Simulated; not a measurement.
Entries from a set of simulations; values are calculated unless marked as measured.

```
! title: BaTi2V2O: relaxing a made-up structure
! method: DFT, PBE, plane-wave PAW, files of the set soft_1, scalar-relativistic, ferromagnetic start, cell and ions relaxed at zero pressure; PAW set soft_1 (and 1 further level or step)
! program: unnamed code
! settings of one run: cutoff 420 eV, 7×7×4 k-mesh, Fermi-Dirac occupations, smearing width 0.05 eV, collinear spin, PAW set soft 1, starting moments 0 2 2 1 1 0 μB
! cost: 2 runs, 89 s in all on 4 threads of Arm Neoverse V1, shared host (the runs of this entry)
! notes: The run is spin-polarised, with a total moment of 4.92 μB a cell (absolute 5.66). The program’s warnings: seeded moment not kept. Bands cross the Fermi level, so it is a metal or semimetal at this level. Spin-orbit coupling is left out, which can matter for elements this heavy.
! space group, relaxed: P4/mmm
! conventional cell: a = 4.261, b = 4.261, c = 6.219 Å; α = 90.0°, β = 90.0°, γ = 90.0°
! volume per atom: 18.82 Å³ (guess 18.71)
! total moment: 4.92 μB in the cell of 6 atoms
CELL_PARAMETERS angstrom
4.26057 0.00000 0.00000
0.00000 4.26057 0.00000
0.00000 0.00000 6.21934
ATOMIC_POSITIONS crystal
Ba 0.50000 0.50000 0.50000
V 0.00000 0.00000 0.73711
V 0.00000 0.00000 0.26289
Ti 0.50000 0.00000 0.00000
Ti 0.00000 0.50000 0.00000
O 0.50000 0.50000 0.00000
```

[Logs are printed without paths, hosts, clocks, repeated set-up lines and the standing remarks that a program may print on its own settings, such as how far it seeks lower states.]

[Hosts, paths, dates, database ids (printed as entryN), source tags and the programs' standing remarks are cut or masked in the printed files.]
